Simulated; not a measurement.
# Stack of 1T-SbSeBr under In2Se2, shifted by a third of the diagonal in a perpendicular field, part 2 of 4

Aim: how the stack of 1T-SbSeBr under In2Se2, shifted by a third of the diagonal screens a field along its normal, and what the field does to its bands. A positive field points along +c.

Plane-wave DFT, PBE-D3(BJ), built-in PAW (the session's first sound run).

So far. Step 2 (Relaxing the slab): The lattice constant a goes from 4.127 to 4.026 Å.

## (3) Atoms held, field 0, start network

A sawtooth potential applies the field, turning back in the middle of the vacuum. With the dipole correction the typed value is the field outside the slab. The induced dipole is small, so the SCF threshold is tight.

The cell differs from the one that the last finished run ended in (c 53.250 → 29.704 Å).

The input, input.yaml:

```yaml
crystal:
  lattice:
    - [4.0257703748, 0.0, 0.0]
    - [-2.0128851874, 3.4864194144, 0.0]
    - [0.0, 0.0, 29.7043461062]
  atoms:
    - { symbol: Br, position: [0.6666666667, 0.3333333333, 0.302985966] }
    - { symbol: Sb, position: [0.0, 0.0, 0.3667627285] }
    - { symbol: Se, position: [0.3333333333, 0.6666666667, 0.4187691367] }
    - { symbol: Se, position: [0.6666666667, 0.3333333333, 0.5157975953] }
    - { symbol: In, position: [0.3333333333, 0.6666666667, 0.5593601441] }
    - { symbol: In, position: [0.3333333333, 0.6666666667, 0.6534258111] }
    - { symbol: Se, position: [0.6666666667, 0.3333333333, 0.697014034] }
kpoints:
  mp_grid: { grid: [12, 12, 1] }
  band_path:
    path: [[0, 0, 0], [0.5, 0, 0], [0.33333333, 0.33333333, 0], [0, 0, 0]]
    npoints: 16
hamiltonian:
  xc: pbe
  dispersion: d3bj
scf:
  occupations: { method: fermi_dirac, width: 0.02585 }
  convergence: { dr2_threshold: 1.0e-10 }
efield:
  axis: 3
  dipole_correction: true
  ramp_position: 0.97
  ramp_width: 0.06
  amplitude: 0
output:
  dos: { projected: true, e_range: [-6, 5] }
  bader: true
  write_potential: true
  write_density: true
  volumetric_format: npy
  elf: true
```

Command:

```sh
> dft run input.yaml --threads 4 --pin off --max-ram 12288MiB --backend cpu --events-out ev --progress --plain --runs-dir out
```

Numbers of over 12 decimals in the logs are rounded to 6 here.

The log of the run:

```text
[...]
Crystal: 7 atoms, lattice volume = 416.916 Å³
Basis set: ecut = 420 eV, 8151 PW (Γ)
Bands: 58, of which v1, the nominal top of the filled ones, is band 48 counted from 1 (47 counted from 0)
Symmetry: 6 space group operations
[...]
k-points: 19 of 144 (time reversal used)
[...]
SCF iter   1: F=—  HF=-36875.845822 eV  |F-HF|=—  |Δ(HF+E_count)|=         —  Δρ=1.69e-3  dr2=8.34e-2  ethr=1.77e-3  p=-0.006 e·Å  D=-2.51e-3 V/Å  ΔV_dip=0.07 eV  dr2_dipole=5.04e-2  V_vac-E_F(+/−)=5.38/5.31 eV  ⟨swp⟩=11.2  Hψ=5252  notcnv=0  defer=3
efield: sawtooth ramp at fractional position 0.9700 (set: `efield.ramp_position`, or a place that a band, a saddle search or an elastic batch's reference lends), width 0.0600; the density the first Hamiltonian is built on has a dipole p = -0.006 e·Å; the dipole correction subtracts the counter field D = -2.51e-3 V/Å, which shifts the + side's vacuum level by +0.07 eV against the − side's; the planar-averaged density in the ramp window peaks in size at 7.9e-6 e/Å³
[...]
SCF iter   2: F=—  HF=-36875.871928 eV  |F-HF|=—  |Δ(HF+E_count)|=   2.61e-2  Δρ=2.61e-3  dr2=2.78e-1  ethr=8.68e-5  p=0.105 e·Å  D=4.56e-2 V/Å  ΔV_dip=-1.35 eV  dr2_dipole=1.66e-1  V_vac-E_F(+/−)=4.44/5.79 eV  ⟨swp⟩=3.3  Hψ=2139  notcnv=0  defer=53
[...]
SCF iter  13: F=-36875.836753 eV  HF=-36875.836753 eV  |F-HF|=3.64e-11  |Δ(HF+E_count)|=    0.00e0  Δρ=3.61e-8  dr2=1.70e-11  ethr=1.00e-12  p=0.036 e·Å  D=1.55e-2 V/Å  ΔV_dip=-0.46 eV  dr2_dipole=6.52e-12  V_vac-E_F(+/−)=4.98/5.44 eV  ⟨swp⟩=1.2  Hψ=2255  notcnv=0
SCF 1 converged in 13 iterations: F = -36875.836753 eV  dr2 = 1.70e-11
[...]
NSCF: frozen V_eff on 49 k-points
efield: sawtooth ramp at fractional position 0.9700 (kept from the solve that this one continues, or follows in the run), width 0.0600; the density the first Hamiltonian is built on has a dipole p = 0.036 e·Å; the dipole correction subtracts the counter field D = 1.55e-2 V/Å, which shifts the + side's vacuum level by -0.46 eV against the − side's; the planar-averaged density in the ramp window peaks in size at 5.7e-6 e/Å³
[...]
SCF converged after 13 iterations
Free energy (F): -36875.836753 eV
[...]
Internal energy: -36875.836753 eV  (E = F + TS)
E sigma→0 (E₀):  -36875.836753 eV
Fermi energy:    0.920716 eV
Dipole field:    D = 0.015501 V/Å  (p = 0.035714 e·Å, saw-weighted, corrected)
Work function:   Φ+ = 4.9823 eV   Φ− = 5.4428 eV
Levels:          The Fermi level and band energies are counted from a zero that moves with the ramp; work functions are not
[...]
--- Band table (eV; the first three rows and the last of 19) ---
  k-point 0: bands = [... 44 lower, -0.5770, -0.4865, -0.4865, 0.3030, 1.4085, 1.8646, 2.5770, 2.5770, ... 6 higher]
  k-point 1: bands = [... 44 lower, -0.6547, -0.5619, -0.2792, 0.3788, 1.7278, 2.0735, 2.6251, 2.6896, ... 6 higher]
  k-point 2: bands = [... 44 lower, -0.8482, -0.7502, -0.1036, 0.2765, 2.0504, 2.5398, 2.9543, 2.9924, ... 6 higher]
  k-point 18: bands = [... 44 lower, -1.6513, -1.2757, -1.0405, -0.2735, 2.4459, 2.9029, 3.0745, 3.6692, ... 6 higher]
--- Bader charges: 7 sites ---
  site symbol  charge [e]  shift [e]
     0     Br     -0.4777     0.0000
     1     Sb      1.0678     0.0001
     2     Se     -0.5914     0.0001
     3     Se     -0.6867     0.0017
     4     In      0.6873     0.0017
     5     In      0.6951     0.0017
     6     Se     -0.6943     0.0017
  estimated error of the sums over rays = 3.3e-4 e
```

The job ended after 35 s (4 threads of AMD EPYC 7R13 (Zen 3), shared host; peak memory 1.4 GiB).

Numbers from this step:

| Quantity | Value |
| --- | --- |
| gap on the k-mesh | 1.030 eV |
| dipole along the normal | 0.03571 e·Å |
| gap along the path | 1.025 eV |
| smallest direct gap along the path | 1.106 eV |
| step between the vacuum levels | -0.4604 eV |
| ionisation energy, upper face | 5.520 eV |
| electron affinity, upper face | 4.495 eV |
| ionisation energy, lower face | 5.980 eV |
| gap, the smaller of path and mesh | 1.025 eV |

Running mean over a fixed 2.5 Å (it still follows the layers) of the planar mean; the ramp of the sawtooth is left out. The electron's electrostatic potential energy less the Fermi level by z:

z (Å), electron's electrostatic potential energy less the Fermi level (eV) and a bar from the least value:
```
      3.5       5.44 ##############################
      4.0       5.44 ##############################
      4.5       5.44 ##############################
      5.0       5.44 ##############################
      5.5       5.44 ##############################
      6.0       5.42 ##############################
      6.5       5.35 ##############################
      7.0       4.97 #############################
      7.5       3.39 ########################
      8.0       0.94 #################
      8.5      -0.88 ############
      9.0      -2.25 ########
      9.5      -3.99 ###
     10.0      -4.78 #
     10.5      -4.47 ##
     11.0      -4.43 ##
     11.5      -4.56 #
     12.0      -3.68 ####
     12.5      -1.85 #########
     13.0      -0.05 ##############
     13.5       0.98 #################
     14.0       1.07 #################
     14.5       0.42 ################
     15.0      -1.48 ##########
     15.5      -3.69 ####
     16.0      -5.02 
     16.5      -4.71 #
     17.0      -3.60 ####
     17.5      -2.33 ########
     18.0      -1.91 #########
     18.5      -2.29 ########
     19.0      -3.51 ####
     19.5      -4.64 #
     20.0      -5.00 
     20.5      -3.75 ####
     21.0      -1.46 ##########
     21.5       0.83 #################
     22.0       2.59 ######################
     22.5       3.96 ##########################
     23.0       4.74 ############################
     23.5       4.93 #############################
     24.0       4.97 #############################
     24.5       4.98 #############################
     25.0       4.98 #############################
     25.5       4.98 #############################
     26.0       4.98 #############################
     26.5       4.98 #############################
```

The density of states has structure finer than the step of the table below, so its rows give means over 0.2 eV, whole bins alone (the curve runs from -6 to 2.46 eV). Peaks (eV: height): -3.49: 12.1, -2.69: 12.4, -2.50: 15.8, -2.22: 17.1, -1.95: 8.71, -1.18: 9.60, 1.80: 13.2.

Table of density of states by energy, zero at the Fermi level of the run, which the smearing sets inside the gap; means over each step:

```csv
energy (eV),density of states (states/eV a cell)
-5.8,1.23
-5.6,2.79
-5.4,1.22
-5.2,3.03
-5.0,3.74
-4.8,2.05
-4.6,3.02
-4.4,2.80
-4.2,3.37
-4.0,4.97
-3.8,4.80
-3.6,6.50
-3.4,5.17
-3.2,4.44
-3.0,6.16
-2.8,8.52
-2.6,7.62
-2.4,9.69
-2.2,10.6
-2.0,6.89
-1.8,5.39
-1.6,3.17
-1.4,2.97
-1.2,5.10
-1.0,3.12
-0.8,1.50
-0.6,1.28
-0.4,0
-0.2,0
0.0,0
0.2,0
0.4,9.1e-4
0.6,0.0915
0.8,0.235
1.0,0.489
1.2,2.03
1.4,4.69
1.6,6.40
1.8,8.51
2.0,5.60
2.2,3.90
```

Projected DOS per atom over height of the atomic layer and energy from the Fermi level. Layers: Br Sb Se Se In In Se from below.

Values in states/eV, 22 rows by 7 columns, each cell a mean:
```
0.38 1.91 0.89 0.18 0.39 0.44 0.19
0.34 1.79 0.72 0.75 1.14 1.26 0.82
0.29 1.22 0.40 0.71 1.09 0.92 0.66
0.10 0.47 0.13 0.12 0.16 0.16 0.13
0.02 0.10 0.02 0.01 0.01 0.01 0.01
0.00 0.00 0.00 0.00 0.00 0.00 0.00
0.00 0.00 0.00 0.00 0.00 0.00 0.00
0.06 0.07 0.15 0.07 0.02 0.02 0.06
0.42 0.31 0.61 0.19 0.07 0.06 0.15
1.01 0.60 1.11 0.63 0.28 0.23 0.55
0.25 0.15 0.33 0.85 0.38 0.35 1.00
1.37 0.12 1.30 1.48 0.58 0.50 1.43
2.54 0.23 2.00 1.74 0.44 0.44 2.17
1.95 0.27 1.01 1.53 0.42 0.62 1.99
1.21 0.38 0.58 1.15 0.38 0.41 0.98
1.25 0.67 0.66 1.04 0.57 0.56 0.89
1.36 1.00 1.04 0.62 0.32 0.21 0.30
0.78 0.74 0.68 0.35 0.17 0.17 0.27
0.57 0.67 0.59 0.24 0.14 0.14 0.20
0.73 0.98 0.77 0.25 0.19 0.18 0.23
0.09 0.12 0.10 0.37 0.31 0.36 0.41
0.01 0.02 0.03 0.32 0.28 0.36 0.38
```
Columns: height of the atomic layer (Å) from 9 to 20.7 (not evenly spaced); rows upwards: energy from the Fermi level (eV) from -5.96 to 2.41.

The electronic bands at the labelled points (eV, zero at the Fermi level of the run, which the smearing sets inside the gap):

```csv
point,band 45,band 46,band 47,band 48,band 49,band 50,band 51,band 52
Γ,-1.50,-1.41,-1.41,-0.62,0.49,0.94,1.66,1.66
halfway,-1.99,-1.88,-1.20,-0.89,1.30,1.74,1.99,2.30
M,-2.38,-2.16,-1.93,-1.57,1.17,1.24,1.59,2.58
halfway,-2.51,-2.29,-1.89,-1.23,1.58,1.68,2.25,2.42
K,-2.57,-2.20,-1.96,-1.19,1.53,1.98,2.15,2.75
halfway,-2.39,-2.04,-1.14,-0.85,1.75,2.00,2.11,2.40
Γ,-1.50,-1.41,-1.41,-0.62,0.49,0.94,1.66,1.66
```

Valence density in the ca plane at fractional y = 0.333, with atoms of Br and Se within 0.2 Å of it. It is the smooth field of the valence electrons, not physical close to the nuclei.

Values in e/Å³, 6 rows by 16 columns, each cell a mean:
```
 0  0  0  0  0  0  0  1  0  0  0  0  0  1  0  0
 0  0  0  0  0  0  1  1  0  0  0  0  1 15  1  0
 0  0  0  0  0  0  1  1  0  0  0  0  1  8  1  0
 0  0  0  0  0  0  0  0  0  0  0  0  0  0  0  0
 0  0  0  0  0  0  0  0  0  0  0  0  0  0  0  0
 0  0  0  0  0  0  0  0  0  0  0  0  0  0  0  0
```
Columns run along c (16.0 Å, from fractional 0.07 to 0.60 of the cell), rows up along a (4.0 Å). Atoms in or near the plane, at fractional coordinates: Br at (0.30, 0.67), Se at (0.52, 0.67).

Electrostatic potential energy in the ca plane at fractional y = 0.333, with atoms of Br and Se within 0.2 Å of it. With pseudopotentials it is smooth inside the atoms' cores, unlike the true potential.

Ten even steps from '0' (-28 eV) to '9' (6 eV), each cell a mean:
```
99999999999999999987788888889999999866788889
99999999999999999730047888999999997422368999
99999999999999998500005899999999996355348999
99999999999999998300004899999999985366438999
99999999999999998500006899999999996344248999
99999999999999999841258888899999998533478999
99999999999999999987788888888999999877788889
99999999999999999999998877788889999998877788
99999999999999999999998766777789999998877788
99999999999999999999998766777889999998877788
99999999999999999999998877788889999988887888
```
Columns run along c (16.0 Å, from fractional 0.07 to 0.60 of the cell; values clipped at the 3rd and 97th percentile), rows up along a (4.0 Å). Atoms in or near the plane, at fractional coordinates: Br at (0.30, 0.67), Se at (0.52, 0.67).

ELF in the ca plane at fractional y = 0.333, with atoms of Br and Se within 0.2 Å of it. It is the smooth field of the valence electrons, not physical close to the nuclei.

Ten even steps from '0' (0.00) to '9' (0.87), each cell a mean:
```
00000000012579998532223344200478887532111123
00000000014799989852111111002799888742100024
00000000025898316973000000005997457752000025
00000000025897003973000000016996137752000025
00000000025899437973000000005998568752000025
00000000014799999842111121002799888742100124
00000000002478987522223454310367876432222222
00000000000134543223445677630024443222344322
00000000000000000134446788751000122222355432
00000000000000111134446788741001122222345432
00000000000235653223345677520034554222333322
```
Columns run along c (16.0 Å, from fractional 0.12 to 0.66 of the cell), rows up along a (4.0 Å). Atoms in or near the plane, at fractional coordinates: Br at (0.30, 0.67), Se at (0.52, 0.67).

The gap is 1.03 eV, with the valence edge 5.52 eV and the conduction edge 4.49 eV under the upper vacuum level. Spin-orbit coupling, left out in this run, matters for the bands of elements this heavy.

## (4) Single point, field 0.1 V/Å

input.yaml, as its differences from that of step 3:

```diff
@@ -27,8 +27,6 @@
   dipole_correction: true
-  ramp_position: 0.97
-  ramp_width: 0.06
-  amplitude: 0
+  ramp_position: 0.963
+  ramp_width: 0.0741
+  amplitude: 0.1
 output:
-  dos: { projected: true, e_range: [-6, 5] }
-  bader: true
   write_potential: true
@@ -36,2 +34 @@
   volumetric_format: npy
-  elf: true
```

The log of the run:

```text
[...]
Crystal: 7 atoms, lattice volume = 416.916 Å³
Basis set: ecut = 420 eV, 8151 PW (Γ)
Bands: 58, of which v1, the nominal top of the filled ones, is band 48 counted from 1 (47 counted from 0)
Symmetry: 6 space group operations
[...]
k-points: 19 of 144 (time reversal used)
[...]
k-point 0: bands = [... 44 lower, -0.5487, -0.4336, -0.4336, 0.3238, 1.3758, 1.8938, 2.5370, 2.5370, ... 6 higher]
  k-point 1: bands = [... 44 lower, -0.6263, -0.5107, -0.2712, 0.3806, 1.7002, 2.0921, 2.5967, 2.6496, ... 6 higher]
  k-point 2: bands = [... 44 lower, -0.8214, -0.7053, -0.0854, 0.2568, 2.0229, 2.5619, 2.9143, 2.9641, ... 6 higher]
  k-point 18: bands = [... 44 lower, -1.6271, -1.2560, -1.0145, -0.3172, 2.4858, 2.9274, 3.0423, 3.6477, ... 6 higher]
[key lines of the parts left out:]
SCF converged after 15 iterations
Free energy (F): -36875.845250 eV
Fermi energy:    0.903540 eV
Dipole field:    D = 0.058248 V/Å  (p = 0.134204 e·Å, saw-weighted, corrected)
```

Run time: 23 s. Hardware: 4 threads; peak memory 1.2 GiB.

The dipole is 0.134 e·Å, 0.0985 e·Å from its value without field, and the gap 0.995 eV.

## (5) Single point, field -0.1 V/Å

input.yaml, as its differences from that of step 4:

```diff
@@ -29,3 +29,3 @@
   ramp_width: 0.0741
-  amplitude: 0.1
+  amplitude: -0.1
 output:
```

The log of the run:

```text
[...]
Crystal: 7 atoms, lattice volume = 416.916 Å³
Basis set: ecut = 420 eV, 8151 PW (Γ)
Bands: 58, of which v1, the nominal top of the filled ones, is band 48 counted from 1 (47 counted from 0)
Symmetry: 6 space group operations
[...]
k-points: 19 of 144 (time reversal used)
[...]
k-point 0: bands = [... 44 lower, -0.6095, -0.5357, -0.5357, 0.2831, 1.4374, 1.8381, 2.6163, 2.6163, ... 6 higher]
  k-point 1: bands = [... 44 lower, -0.6879, -0.6082, -0.2900, 0.3799, 1.7491, 2.0577, 2.6540, 2.7290, ... 6 higher]
  k-point 2: bands = [... 44 lower, -0.8800, -0.7847, -0.1269, 0.3006, 2.0733, 2.5182, 2.9936, 3.0209, ... 6 higher]
  k-point 18: bands = [... 44 lower, -1.6657, -1.2879, -1.0637, -0.2304, 2.4051, 2.8749, 3.1045, 3.6929, ... 6 higher]
[key lines of the parts left out:]
SCF converged after 15 iterations
Free energy (F): -36875.838107 eV
Fermi energy:    0.939058 eV
Dipole field:    D = -0.027253 V/Å  (p = -0.062791 e·Å, saw-weighted, corrected)
```

Wall time 23 s (4 threads); peak memory 1.2 GiB.

The dipole is -0.0628 e·Å, -0.0985 e·Å from its value without field, and the gap 1.045 eV.

## (6) Single point, field 0.5 V/Å

input.yaml, as its differences from that of step 5:

```diff
@@ -27,5 +27,5 @@
   dipole_correction: true
-  ramp_position: 0.963
-  ramp_width: 0.0741
-  amplitude: -0.1
+  ramp_position: 0.908
+  ramp_width: 0.184
+  amplitude: 0.5
 output:
```

The log of the run:

```text
[...]
Crystal: 7 atoms, lattice volume = 416.916 Å³
Basis set: ecut = 420 eV, 8151 PW (Γ)
Bands: 58, of which v1, the nominal top of the filled ones, is band 48 counted from 1 (47 counted from 0)
Symmetry: 6 space group operations
[...]
k-points: 19 of 144 (time reversal used)
[...]
k-point 0: bands = [... 44 lower, -0.4530, -0.2176, -0.2176, 0.4116, 1.2277, 2.0195, 2.3735, 2.3735, ... 6 higher]
  k-point 1: bands = [... 44 lower, -0.5311, -0.2972, -0.2666, 0.4145, 1.5591, 2.1465, 2.4861, 2.5126, ... 6 higher]
  k-point 2: bands = [... 44 lower, -0.7311, -0.4997, -0.0911, 0.2510, 1.8872, 2.6073, 2.7508, 2.8916, ... 6 higher]
  k-point 18: bands = [... 44 lower, -1.5475, -1.1221, -0.8966, -0.4961, 2.6339, 2.8991, 2.9778, 3.5952, ... 6 higher]
[key lines of the parts left out:]
SCF converged after 15 iterations
Free energy (F): -36875.977725 eV
Fermi energy:    0.846399 eV
Dipole field:    D = 0.229307 V/Å  (p = 0.528329 e·Å, saw-weighted, corrected)
```

Elapsed: 24 s, on 4 threads; peak memory 1.2 GiB.

The dipole is 0.528 e·Å, 0.493 e·Å from its value without field, and the gap 0.804 eV.

## (7) Atoms held, field -0.3 V/Å

input.yaml, as its differences from that of step 6:

```diff
@@ -27,6 +27,8 @@
   dipole_correction: true
-  ramp_position: 0.908
-  ramp_width: 0.184
-  amplitude: 0.5
+  ramp_position: 0.9606
+  ramp_width: 0.0789
+  amplitude: -0.3
 output:
+  dos: { projected: true, e_range: [-6, 5] }
+  bader: true
   write_potential: true
@@ -34 +36,2 @@
   volumetric_format: npy
+  elf: true
```

The log of the run:

```text
[...]
Crystal: 7 atoms, lattice volume = 416.916 Å³
Basis set: ecut = 420 eV, 8151 PW (Γ)
Bands: 58, of which v1, the nominal top of the filled ones, is band 48 counted from 1 (47 counted from 0)
Symmetry: 6 space group operations
[...]
k-points: 19 of 144 (time reversal used)
[...]
k-point 18: bands = [... 44 lower, -1.6357, -1.2901, -1.0986, -0.1469, 2.3208, 2.8101, 3.1565, 3.7441, ... 6 higher]
--- Bader charges: 7 sites ---
  site symbol  charge [e]  shift [e]
     0     Br     -0.4609     0.0000
     1     Sb      1.0732     0.0001
     2     Se     -0.6028     0.0001
     3     Se     -0.6758     0.0017
     4     In      0.6907     0.0017
     5     In      0.6906     0.0017
     6     Se     -0.7150     0.0017
  estimated error of the sums over rays = 3.9e-4 e
[key lines of the parts left out:]
SCF converged after 16 iterations
Free energy (F): -36875.870390 eV
Fermi energy:    0.975771 eV
Dipole field:    D = -0.112885 V/Å  (p = -0.260091 e·Å, saw-weighted, corrected)
```

It took 36 s on 4 threads; peak memory 1.4 GiB.

The dipole is -0.260 e·Å, -0.296 e·Å from its value without field, and the gap 1.057 eV.

## (8) Response, atoms held

This step: plane-wave DFT, PBE-D3(BJ), built-in PAW; response to a field along the normal, atoms held.

The dipoles give the slope, and the difference of two potentials shows where the field is screened.

This step gave:

```yaml
equivalent_conductor_thickness_p_eps_0ae: 12.70 Å
distance_between_the_outer_atoms: 11.70 Å
```

Table of dipole of the cell by applied field:

```csv
applied field (V/Å),dipole of the cell (e·Å)
-0.300,-0.260
-0.100,-0.0628
0.000,0.0357
0.100,0.134
0.500,0.528
```

Local field over the applied field, running mean. From the potentials at -0.1 and 0.1 V/Å; running mean over 2.5 Å. The local field over applied field by z:

```csv
z (Å),local field over applied field
4.5,0.999
5.0,0.998
5.5,0.993
6.0,0.978
6.5,0.937
7.0,0.846
7.5,0.702
8.0,0.532
8.5,0.361
9.0,0.212
9.5,0.115
10.0,0.0670
10.5,0.0398
11.0,0.0295
11.5,0.0345
12.0,0.0600
12.5,0.117
13.0,0.189
13.5,0.233
14.0,0.238
14.5,0.208
15.0,0.147
15.5,0.0858
16.0,0.0598
16.5,0.0577
17.0,0.0623
17.5,0.0789
18.0,0.0934
18.5,0.0813
19.0,0.0646
19.5,0.0627
20.0,0.0706
20.5,0.114
21.0,0.231
21.5,0.396
22.0,0.574
22.5,0.742
23.0,0.874
23.5,0.948
24.0,0.980
24.5,0.993
25.0,0.998
25.5,0.999
```

The induced electron density oscillates, so the rows of the table below give means over windows of 1 Å about each position, cut where the curve ends. Its maxima inside the range that stand out by 2 % of the span (Å: e/Å³ per V/Å): 8.0: 0.00352, 11.1: 6.3e-4, 14.6: 0.00183, 17.5: 7.0e-4, 19.3: 0.00108. Its minima: 10.1: -9.7e-5, 13.2: -0.00167, 16.6: -9.6e-4, 18.4: -7.5e-4, 21.7: -0.00351.

Electrons, planar mean, per unit field. The induced electron density by z; means over each step:

```csv
z (Å),induced electron density (e/Å³ per V/Å)
5,1.0e-5
6,1.2e-4
7,9.7e-4
8,0.00299
9,0.00109
10,3.5e-5
11,3.8e-4
12,-4.8e-4
13,-0.00137
14,4.8e-4
15,0.00111
16,-2.9e-5
17,-3.0e-4
18,-1.6e-5
19,3.0e-4
20,-2.6e-5
21,-0.00157
22,-0.00282
23,-7.6e-4
24,-1.1e-4
25,-1.2e-5
```

The smaller of the gaps on the path and on the k-mesh, counted as 0 under 0.03 eV. Gap against applied field:

```csv
applied field (V/Å),gap (eV)
-0.300,1.06
-0.100,1.04
0.000,1.03
0.100,0.995
0.500,0.804
```

By hand: between -0.1 and 0.1 V/Å the dipole changes by 0.1970 e·Å, a slope of 0.9850 e·Å²/V. A perfect conductor of thickness t has p = ε₀AEt, so t = 180.95 × 0.9850 / 14.036 = 12.70 Å (e/ε₀ = 180.95 V·Å, A in Å²).

The induced dipole is that of a conductor 12.70 Å thick.

(Part 2 of 4 ends here.)

[Logs are printed without paths, hosts, clocks, repeated set-up lines and the standing remarks that a program may print on its own settings, such as how far it seeks lower states.]

[Hosts, paths, dates, database ids (printed as entryN), source tags and the programs' standing remarks are cut or masked in the printed files.]

[Maps of the electrostatic potential energy from the program leave out the sawtooth potential of an applied field or a dipole correction, so their vacuum need not be flat; planar profiles and work functions include it.]

[The density of states shown here was stored with 400 of the rows of the run's finer table, so its peaks can read low, often by over a quarter, or be missed, and its means over a window can be off by a tenth or more.]
